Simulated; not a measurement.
# Y chain started as a zigzag: one chain at several levels of theory, part 2 of 4

Wanted: the relaxed geometry and the open channels of the Y chain started as a zigzag, by several methods.

DFT PBE, plane waves, PAW; relaxation of a chain's period (the session's first sound run).

So far. Step 2 (The relaxed wire, level PBE, cutoff 420 eV): The cell's length comes to 3.408 Å with an absolute moment of 2.04 μB a cell. That is -47 % against the start, more than a small adjustment.

### 3. The wire at its relaxed period, level PBE, k-mesh 1×1×24

This step: DFT PBE, plane waves, PAW; channels and complex bands of a perfect chain.

At the relaxed period the Bloch states of the perfect chain are found at each energy: those that move forward count the open channels, and those that decay describe how a disturbance dies away inside the wire itself. An energy step of 0.035 eV is under the 0.039 eV that the program asks for its thermal average at 300 K.

Input file input.yaml:

```yaml
crystal:
  lattice:
    - [13.5, 0.0, 0.0]
    - [0.0, 12.0, 0.0]
    - [0.0, 0.0, 3.407908995]
  atoms:
    - { symbol: "Y", position: [0.398519719, 0.5, 0.0], spin: 0.43 }
    - { symbol: "Y", position: [0.601480281, 0.5, 0.5], spin: 0.43 }
magnetization:
  spin_polarized: true
kpoints:
  mp_grid: { grid: [1, 1, 24] }
  band_path: { path: ["Γ", Z], npoints: 60 }
scf:
  occupations: { method: fermi_dirac, width: 0.05 }
hamiltonian:
  xc: pbe
output:
  transmission:
    e_range: [-2, 2]
    de: 0.035
    kmesh: [1, 1]
    reduced_basis: true
    leads: [[0, 0]]
  dos: { projected: true, e_range: [-6, 4] }
  write_potential: true
  write_density: true
  volumetric_format: npy
  elf: true
```

The run is started by

```console
$ dft run input.yaml --threads 8 --pin off --max-ram 16384MiB --backend cpu --events-out ev --progress --plain --runs-dir out
```

Numbers of over 12 decimals in the logs are rounded to 6 here.

Log:

```text
[...]
Crystal: 2 atoms, lattice volume = 552.081 Å³
Basis set: ecut = 420 eV, 10843 PW (Γ)
Bands: 16, of which v1, the nominal top of the filled ones, is band 11 counted from 1 (10 counted from 0)
Symmetry: 8 space group operations
[...]
k-points: 13 of 24
[...]
Starting moments: Σ|m| = 0.86 μB on 2 of 2 sites
[...]
SCF iter   1: F=—  HF=-7694.928537 eV  |F-HF|=—  |Δ(HF+E_count)|=         —  Δρ=9.16e-3 (↑8.36e-3 ↓9.16e-3)  dr2=9.21e0  dr2_m=2.05e-2  M=0.301 μB ∫|m|=0.302 μB  β_m=0.30  ethr=3.10e-3  ⟨swp⟩=7.4  Hψ=2346  notcnv=0
[...]
SCF iter  14: F=-7693.318429 eV  HF=-7693.318429 eV  |F-HF|=1.71e-10  |Δ(HF+E_count)|=   4.25e-9  Δρ=1.15e-7 (↑1.15e-7 ↓9.88e-8)  dr2=7.38e-11  dr2_m=4.25e-11  M=1.986 μB ∫|m|=2.043 μB  ethr=4.39e-12  ⟨swp⟩=1.2  Hψ=1408  notcnv=0
SCF 1 converged in 14 iterations: F = -7693.318429 eV  dr2 = 7.38e-11
[...]
the search or the solves at the SCF's close seem to have found levels that the self-consistency loop had missed (the run counts 1). By its estimate they hold under 1e-12 electrons; where the run keeps them, the occupations were computed again with them
transmission: 10 of 60 steps passed
transmission: 15 of 60 steps passed
[...]
transmission: 60 of 60 steps passed
WARN: The output density's exchange-correlation potential varies sharply where the density is thin. Do not read a vacuum level from v_tot or v_xc, or from such a field of the output density. On a cell that repeats whose density bears no net charge and no dipole along the vacuum's axis use v_es (v_loc + v_h of the components); under efield.dipole_correction with no amplitude use v_es + v_field, which holds any externa [...]
NSCF: frozen V_eff on 61 k-points
SCF converged after 14 iterations
Magnetization: 1.9857 μB (11.9929 up, 10.0071 down)
Absolute magnetization: 2.0433 μB (∫|ρ↑−ρ↓|, with the PAW one-centre terms)
[...]
Per-site moments (μB) at R_I (Å): [(0.427756, 1.330968), (0.427756, 1.330968)]
Free energy (F): -7693.318429 eV
[...]
Internal energy: -7693.292205 eV  (E = F + TS)
E sigma→0 (E₀):  -7693.305317 eV
Entropy (-TS):   -0.026224 eV (-13.112 meV/atom)
Fermi energy:    -1.323402 eV
[...]
--- Band table (eV; the first three rows and the last of 26) ---
  k-point 0 ↑: bands = [... 7 lower, -24.4551, -4.5459, -3.2558, -2.0924, -1.3477, -1.3359, -0.6839, -0.5902, ... 1 higher]
  k-point 1 ↑: bands = [... 7 lower, -24.4630, -4.5105, -3.2117, -2.0870, -1.3489, -1.3140, -0.6748, -0.5694, ... 1 higher]
  k-point 2 ↑: bands = [... 7 lower, -24.4859, -4.4061, -3.0809, -2.0721, -1.3565, -1.2494, -0.6482, -0.5409, ... 1 higher]
  k-point 12 ↓: bands = [... 7 lower, -24.4371, -1.7588, -1.7588, -1.0946, -1.0946, -0.1160, -0.1160, 0.6509, ... 1 higher]
--- Transmission ---
  basis      : 1421 plane waves across, 5 finite elements along
  points     : 1, standing for a mesh of 1 x 1
  filling    : by the input's occupations and mesh, since the crystals that have channels conduct as metals do. If one of these is a semiconductor, that mesh has misplaced its level
  energies   : 115 from -2.000000 to 1.990000 eV about the Fermi level, 0.035000 eV apart; the leads are filled to 0.000000 eV, and channels, transmission and decay are at -0.005000 eV
  crystal 0  : Y2, at the sites [0, 0], period 3.4079 Å: whole cells are its period
    offset         : up to 0.0000 Å between an atom of the period and one for which it stands
    filled         : 3.5 meV over the level at which it is neutral
    channels       : 3.000000e0 up, 0.000000e0 down
    conductance    : 6.9062e13 S/m² at 300 K; may be off by some 0.8 % by where its bands' edges are placed, 0.2 % from the distance to neutral
    slowest decay  : 0.1102 /Å at (0.0000, 0.0000)
```

It took 3.3 min on 8 threads of Arm Neoverse V1, shared host; peak memory 2.2 GiB; 20 min of CPU time.

The column dr2 measures how far the density is from self-consistency, as an energy; F and HF (Harris–Foulkes) agree once it is small.

This step gave:

```
energy at zero smearing                                         : -7693.3053 eV
total moment                                                    : 1.986 μB
absolute moment                                                 : 2.043 μB
channels at the energy nearest the Fermi level, spin up         : 3
channels at the energy nearest the Fermi level, spin down       : 0
conductance of the lead as this run defines it                  : 1.444 G₀
slowest decay in the lead at the energy nearest the Fermi level : 0.1102 Å⁻¹
band gap                                                        : 0 eV
```

The open channels of the lead by energy, zero at the Fermi level:

```csv
energy (eV),spin up,spin down
-2.000,1,1
-1.895,2,1
-1.790,2,1
-1.685,2,1
-1.615,2,1
-1.510,2,1
-1.405,2,2
-1.300,2,2
-1.195,2,2
-1.090,2,2
-0.985,2,2
-0.915,2,2
-0.810,2,2
-0.705,5,2
-0.600,3,2
-0.495,3,2
-0.390,1,2
-0.285,3,2
-0.215,3,0
-0.110,3,0
-0.005,3,0
0.100,3,0
0.205,3,0
0.310,5,4
0.415,5,2
0.485,5,5
0.590,3,5
0.695,4,5
0.800,7,5
0.905,4,3
1.010,4,3
1.115,2,7
1.185,2,7
1.290,6,4
1.395,5,4
1.500,4,2
1.605,4,4
1.710,2,5
1.815,2,5
1.885,2,4
```

Spin up; the slowest values at each energy, most degenerate partners merged, listed up to 1.5 1/Å. Table of Im kz of the slowest decaying states by energy, zero at the Fermi level:

```csv
energy (eV),decay 1 (Å⁻¹),decay 2 (Å⁻¹),decay 3 (Å⁻¹),decay 4 (Å⁻¹)
-2.000,0.0947,0.587,0.606,0.676
-1.790,0.544,0.566,0.640,0.707
-1.615,0.504,0.528,0.609,0.659
-1.405,0.449,0.475,0.570,0.593
-1.195,0.381,0.412,0.512,0.527
-0.985,0.291,0.325,0.396,0.481
-0.810,0.198,0.202,0.239,0.438
-0.600,0.236,0.238,0.380,0.535
-0.390,0.0269,0.226,0.308,0.341
-0.215,0.207,0.229,0.373,0.386
-0.005,0.157,0.168,0.389,0.444
0.205,0.0944,0.260,0.374,0.391
0.415,0.279,0.291,0.353,0.385
0.590,0.0562,0.176,0.196,0.278
0.800,0.260,0.378,0.416,0.612
1.010,0.0744,0.220,0.297,0.385
1.185,0.0552,0.0640,0.149,0.313
1.395,0.0646,0.166,0.313,0.380
1.605,0.0626,0.229,0.287,0.299
1.815,0.125,0.167,0.244,0.272
```

Spin down; the slowest values at each energy, most degenerate partners merged, listed up to 1.5 1/Å. Table of Im kz of the slowest decaying states by energy, zero at the Fermi level:

```csv
energy (eV),decay 1 (Å⁻¹),decay 2 (Å⁻¹),decay 3 (Å⁻¹),decay 4 (Å⁻¹)
-2.0000,0.265,0.634,0.745,0.763
-1.7550,0.197,0.591,0.711,0.724
-1.5100,0.0769,0.542,0.674,0.684
-1.2650,0.486,0.633,0.641,0.749
-0.9850,0.409,0.582,0.589,0.694
-0.7400,0.317,0.530,0.539,0.640
-0.4950,0.148,0.468,0.484,0.579
-0.2500,0.0476,0.124,0.391,0.420
-0.0050,0.110,0.136,0.280,0.342
0.2400,0.106,0.213,0.224,0.231
0.4850,0.205,0.252,0.387,0.527
0.7650,0.272,0.278,0.305,0.400
1.0100,0.0420,0.0900,0.152,0.266
1.2550,0.0596,0.220,0.228,0.369
1.5000,0.022,0.0774,0.129,0.297
1.7450,0.0751,0.197,0.314,0.363
```

Electronic bands along the path, in eV, zero at the Fermi level:

```csv
point,up 11,up 12,up 13,up 14,down 9,down 10,down 11,down 12
Γ,-0.77,-0.02,-0.01,0.64,-2.58,-1.47,0.27,0.31
halfway,-0.55,-0.30,0.22,0.48,-1.40,-0.33,0.29,0.37
Z,-0.67,-0.67,0.85,0.85,-0.44,-0.44,0.23,0.23
```

Spin density in the ca plane at fractional y = 0.500, with atoms of Y within 0.2 Å of it.

Values in units of 1e-2 e/Å³, 24 rows by 14 columns, each cell a mean:
```
 0.0  0.0  0.0  0.0  0.0  0.0  0.0  0.0  0.0  0.0  0.0  0.0  0.0  0.0
 0.0  0.0  0.0  0.0  0.0  0.0  0.0  0.0  0.0  0.0  0.0  0.0  0.0  0.0
 0.0  0.0  0.0  0.0  0.0  0.0  0.0  0.0  0.0  0.0  0.0  0.0  0.0  0.0
 0.0  0.0  0.0  0.0  0.0  0.0  0.0  0.0  0.0  0.0  0.0  0.0  0.0  0.0
 0.0  0.0  0.0  0.1  0.1  0.1  0.1  0.1  0.1  0.1  0.1  0.1  0.0  0.0
-0.1  0.0  0.0  0.1  0.1  0.2  0.3  0.3  0.3  0.2  0.1  0.0  0.0  0.0
-0.4 -0.4 -0.3 -0.2  0.1  0.4  0.6  0.7  0.6  0.3  0.0 -0.2 -0.3 -0.4
-1.1 -1.0 -1.0 -0.7 -0.2  0.6  1.5  1.9  1.4  0.4 -0.4 -0.8 -1.0 -1.0
-0.5 -0.4 -0.2  0.4  1.5  2.3  2.3  2.1  2.3  2.2  1.2  0.2 -0.3 -0.4
 1.8  1.9  2.2  3.1  4.0  3.5  2.7  2.8  2.8  3.7  3.9  2.9  2.2  1.9
 2.7  2.6  2.2  1.4  0.1 -0.4  1.9  3.8  1.3 -0.4  0.5  1.6  2.3  2.6
 2.4  2.0  1.4  0.8  0.7  1.2  2.1  2.6  1.9  1.0  0.6  0.9  1.5  2.1
 3.2  2.0  0.7  0.5  1.1  1.8  2.3  2.5  2.2  1.6  0.9  0.4  0.9  2.3
 3.4  1.0 -0.1  1.3  2.2  2.5  2.6  2.7  2.6  2.5  2.1  0.9 -0.1  1.5
 2.5  3.5  4.6  3.9  2.3  1.4  1.1  1.0  1.1  1.5  2.6  4.2  4.5  3.2
 2.3  1.8  1.0  0.0 -0.6 -0.8 -0.9 -0.9 -0.9 -0.8 -0.5  0.3  1.2  2.0
 1.4  1.0  0.4 -0.2 -0.6 -0.8 -0.9 -0.9 -0.8 -0.8 -0.5 -0.1  0.5  1.1
 0.5  0.4  0.3  0.1 -0.1 -0.2 -0.2 -0.3 -0.2 -0.2  0.0  0.1  0.3  0.5
 0.2  0.2  0.2  0.1  0.1  0.0  0.0  0.0  0.0  0.0  0.1  0.1  0.2  0.2
 0.1  0.1  0.1  0.1  0.0  0.0  0.0  0.0  0.0  0.0  0.0  0.1  0.1  0.1
 0.0  0.0  0.0  0.0  0.0  0.0  0.0  0.0  0.0  0.0  0.0  0.0  0.0  0.0
 0.0  0.0  0.0  0.0  0.0  0.0  0.0  0.0  0.0  0.0  0.0  0.0  0.0  0.0
 0.0  0.0  0.0  0.0  0.0  0.0  0.0  0.0  0.0  0.0  0.0  0.0  0.0  0.0
 0.0  0.0  0.0  0.0  0.0  0.0  0.0  0.0  0.0  0.0  0.0  0.0  0.0  0.0
```
Columns run along c (3.4 Å), rows up along a (13.5 Å). Atoms in or near the plane, at fractional coordinates: Y at (0.00, 0.40), Y at (0.50, 0.60).

Electrostatic potential energy in the ca plane at fractional y = 0.500, with atoms of Y within 0.2 Å of it. With pseudopotentials it is smooth inside the atoms' cores, unlike the true potential.

Values in eV, 24 rows by 14 columns, each cell a mean:
```
  2   2   2   2   2   2   2   2   2   2   2   2   2   2
  2   2   2   2   2   2   2   2   2   2   2   2   2   2
  2   2   2   2   2   2   2   2   2   2   2   2   2   2
  2   2   2   2   2   2   2   2   2   2   2   2   2   2
  2   2   2   2   1   1   1   1   1   1   1   2   2   2
  2   1   1   1   1   1   0   0   0   1   1   1   1   1
  1   1   0   0  -1  -2  -3  -3  -3  -2  -1   0   0   1
  0  -1  -2  -5  -8 -12 -16 -18 -15 -11  -7  -4  -2  -1
 -2  -3  -6 -14 -29 -43 -51 -53 -50 -41 -25 -11  -6  -3
 -2  -4  -8 -21 -42 -56 -59 -60 -59 -54 -37 -17  -7  -3
 -1  -2  -5 -11 -23 -36 -45 -47 -44 -34 -20  -9  -4  -2
 -2  -2  -3  -4  -5  -7  -9 -10  -9  -7  -5  -3  -2  -2
-21 -18 -13  -8  -4  -2  -1  -1  -1  -3  -5  -9 -14 -19
-56 -54 -45 -28 -12  -5  -2  -1  -3  -6 -15 -33 -47 -55
-60 -59 -54 -36 -16  -7  -3  -2  -4  -8 -20 -41 -55 -59
-42 -39 -30 -17  -8  -4  -2  -1  -2  -5 -10 -20 -32 -40
 -9  -8  -6  -4  -2  -1   0   0   0  -1  -3  -5  -7  -8
 -1  -1  -1   0   0   1   1   1   1   1   0   0  -1  -1
  1   1   1   1   1   1   2   2   2   1   1   1   1   1
  1   1   1   2   2   2   2   2   2   2   2   2   1   1
  2   2   2   2   2   2   2   2   2   2   2   2   2   2
  2   2   2   2   2   2   2   2   2   2   2   2   2   2
  2   2   2   2   2   2   2   2   2   2   2   2   2   2
  2   2   2   2   2   2   2   2   2   2   2   2   2   2
```
Columns run along c (3.4 Å; values clipped at the 3rd and 97th percentile), rows up along a (13.5 Å). Atoms in or near the plane, at fractional coordinates: Y at (0.00, 0.40), Y at (0.50, 0.60).

Valence density in the ca plane at fractional y = 0.500, with atoms of Y within 0.2 Å of it. It is the smooth field of the valence electrons, not physical close to the nuclei.

Ten even steps from '_' (0.0 e/Å³) to '@' (3.6 e/Å³), each cell a mean:
```
____________________________
____________________________
____________________________
____________________________
____________________________
____________________________
____________________________
____________......__________
______..--++##%%##++::______
______..++%%@@@@@@%%==..____
______..::==++**++--..______
____________________________
::....__________________....
%%%%++::..__________..--**%%
@@@@%%==..__________..++%%@@
++==--..______________..--++
____________________________
____________________________
____________________________
____________________________
____________________________
____________________________
____________________________
____________________________
```
Columns run along c (3.4 Å), rows up along a (13.5 Å). Atoms in or near the plane, at fractional coordinates: Y at (0.00, 0.40), Y at (0.50, 0.60).

By hand: the program gives 6.9062 × 10^13 S/m² over the cell's cross-section of 162.00 Å² = 1.620 × 10^-18 m², so one cell conducts 1.119 × 10^-4 S. Divided by G0 = 2e²/h = 7.748 × 10^-5 S this is 1.44 G0, a resistance of 8.94 kΩ.

At the computed energy nearest the Fermi level there are 3 spin-up and 0 spin-down channels, and the thermal average gives 1.44 G₀. The count is the same at every computed energy within 0.15 eV, so the program's average must see a gap or band edge narrower than the energy step.

### 4. Relaxing the period

This step: DFT PBEsol, plane waves, PAW; relaxation of a chain's period.

The relaxation is repeated under another functional. PBEsol weakens PBE's gradient terms and usually lands between LDA and PBE.

Input file input.yaml:

```yaml
crystal:
  lattice:
    - [13.5, 0.0, 0.0]
    - [0.0, 12.0, 0.0]
    - [0.0, 0.0, 6.3748816204]
  atoms:
    - { symbol: "Y", position: [0.437229913, 0.5, 0.0], spin: 1.0 }
    - { symbol: "Y", position: [0.562770087, 0.5, 0.5], spin: 1.0 }
magnetization:
  spin_polarized: true
kpoints:
  mp_grid: { grid: [1, 1, 13] }
scf:
  occupations: { method: fermi_dirac, width: 0.05 }
hamiltonian:
  xc: pbesol
relax:
  cell: { fix: [a, b, alpha, beta, gamma] }
  max_steps: 60
```

Log:

```text
[...]
Crystal: 2 atoms, lattice volume = 1032.731 Å³
Basis set: ecut = 420 eV, 20161 PW (Γ), exchange–correlation on 192×162×90 points (8 copies of the dense FFT grid, shifted against one another)
Bands: 16, of which v1, the nominal top of the filled ones, is band 11 counted from 1 (10 counted from 0)
Symmetry: 8 space group operations
[...]
0.000000      -0.001279       0.000000
        0.000000       0.000000       0.003241
  P = ⅓ Tr σ = 0.0071 GPa (0.071 kbar)
--- Relaxed structure (17 steps of the walk, 17 accepted, 1 SCFs on fresh bases) ---
[...]
cell:  # Å, volume = 540.7640 Å³
    - [13.5, 0.0, 0.0]
    - [0.0, 12.0, 0.0]
    - [0.0, 0.0, 3.338049]
  atoms:
    - { symbol: Y, position: [0.399502, 0.5, 0.0] }
    - { symbol: Y, position: [0.600498, 0.5, 0.5] }
[key lines of the parts left out:]
SCF converged after 6 iterations
Magnetization: 1.9795 μB (11.9897 up, 10.0103 down)
Free energy (F): -7585.783938 eV
Fermi energy:    -1.377434 eV
```

Elapsed: 60 s, on 8 threads; peak memory 1.4 GiB; 7.5 min of CPU time.

The steps of the relaxation:

```csv
step,energy less that of the first step (eV),largest force component (eV/Å),pressure (GPa),volume (Å³)
1,0.0000,0.6464,-0.30,1032.73
2,-0.2060,0.4879,-0.25,1015.78
3,-0.4155,0.0607,-0.13,986.57
4,-0.4661,0.2130,-0.01,948.73
5,-0.5151,0.1201,-0.03,926.59
6,-0.5397,0.0561,-0.03,876.24
7,-0.5431,0.0215,-0.01,864.09
8,-0.5825,0.6806,0.08,820.92
9,-0.8418,0.3398,-0.23,801.60
10,-1.1352,0.2897,-0.45,756.21
11,-1.5087,0.2622,-0.49,704.93
12,-1.8882,0.3752,-0.50,654.52
13,-2.2327,0.0398,-0.26,604.20
14,-2.4007,0.1440,-0.12,553.91
15,-2.4032,0.2315,0.14,532.92
16,-2.4127,0.0344,-0.01,541.14
17,-2.4128,0.0053,0.01,540.76
18*,-2.4126,0.0053,0.01,540.76
```

Relaxation steps marked * repeat the geometry before them on a plane-wave basis chosen anew for their cell, so energy and pressure can jump there.

Forces are held to the 8 operations that the run works with; a distortion that breaks them can't arise in this run.

```csv
cell as run,before,after,change
c (Å),6.375,3.338,-47.6 %
```

The atoms that moved most (Å, along periodic axes as changes of fractional coordinates times the final cell, across vacuum about the mean position):

```csv
atom,dx,dy,dz,length
Y1,-0.509,0.000,0.000,0.509
Y2,0.509,0.000,0.000,0.509
```

The relaxed structure:

```xyz
2
Lattice="13.5000 0.0000 0.0000 0.0000 12.0000 0.0000 0.0000 0.0000 3.3380" Properties=species:S:1:pos:R:3
Y     5.3933    6.0000    0.0000
Y     8.1067    6.0000    1.6690
```

The cell's length comes to 3.338 Å, -2.0 % against the first run, with an absolute moment of 2.02 μB a cell. That is -48 % against the start, more than a small adjustment.

### 5. The wire at its relaxed period, level PBEsol, k-mesh 1×1×24

This step: DFT PBEsol, plane waves, PAW; channels and complex bands of a perfect chain.

The channels are counted again under PBEsol, at the period that it gave.

Input file input.yaml:

```yaml
crystal:
  lattice:
    - [13.5, 0.0, 0.0]
    - [0.0, 12.0, 0.0]
    - [0.0, 0.0, 3.3380491456]
  atoms:
    - { symbol: "Y", position: [0.399502149, 0.5, 0.0], spin: 0.42 }
    - { symbol: "Y", position: [0.600497851, 0.5, 0.5], spin: 0.42 }
magnetization:
  spin_polarized: true
kpoints:
  mp_grid: { grid: [1, 1, 24] }
  band_path: { path: ["Γ", Z], npoints: 60 }
scf:
  occupations: { method: fermi_dirac, width: 0.05 }
hamiltonian:
  xc: pbesol
output:
  transmission:
    e_range: [-2, 2]
    de: 0.035
    kmesh: [1, 1]
    reduced_basis: true
    leads: [[0, 0]]
  dos: { projected: true, e_range: [-6, 4] }
```

Log:

```text
[...]
Crystal: 2 atoms, lattice volume = 540.764 Å³
Basis set: ecut = 420 eV, 10575 PW (Γ)
Bands: 16, of which v1, the nominal top of the filled ones, is band 11 counted from 1 (10 counted from 0)
Symmetry: 8 space group operations
[...]
k-points: 13 of 24
[...]
Starting moments: Σ|m| = 0.84 μB on 2 of 2 sites
[...]
--- Transmission ---
  basis      : 1421 plane waves across, 5 finite elements along
  points     : 1, standing for a mesh of 1 x 1
[...]
crystal 0  : Y2, at the sites [0, 0], period 3.3380 Å: whole cells are its period
[...]
filled         : 14.0 meV over the level at which it is neutral
    channels       : 3.000000e0 up, 0.000000e0 down
[...]
slowest decay  : 0.0945 /Å at (0.0000, 0.0000)
[key lines of the parts left out:]
SCF converged after 13 iterations
Magnetization: 1.9837 μB (11.9918 up, 10.0082 down)
Free energy (F): -7585.784107 eV
Fermi energy:    -1.379168 eV
```

It took 3.1 min on 8 threads; peak memory 2.2 GiB.

At the computed energy nearest the Fermi level there are 3 spin-up and 0 spin-down channels, and the thermal average gives 1.58 G₀.

[end of part 2 of 4]

[Logs are printed without paths, hosts, clocks, repeated set-up lines and the standing remarks that a program may print on its own settings, such as how far it seeks lower states.]

[Hosts, paths, dates, database ids (printed as entryN), source tags and the programs' standing remarks are cut or masked in the printed files.]
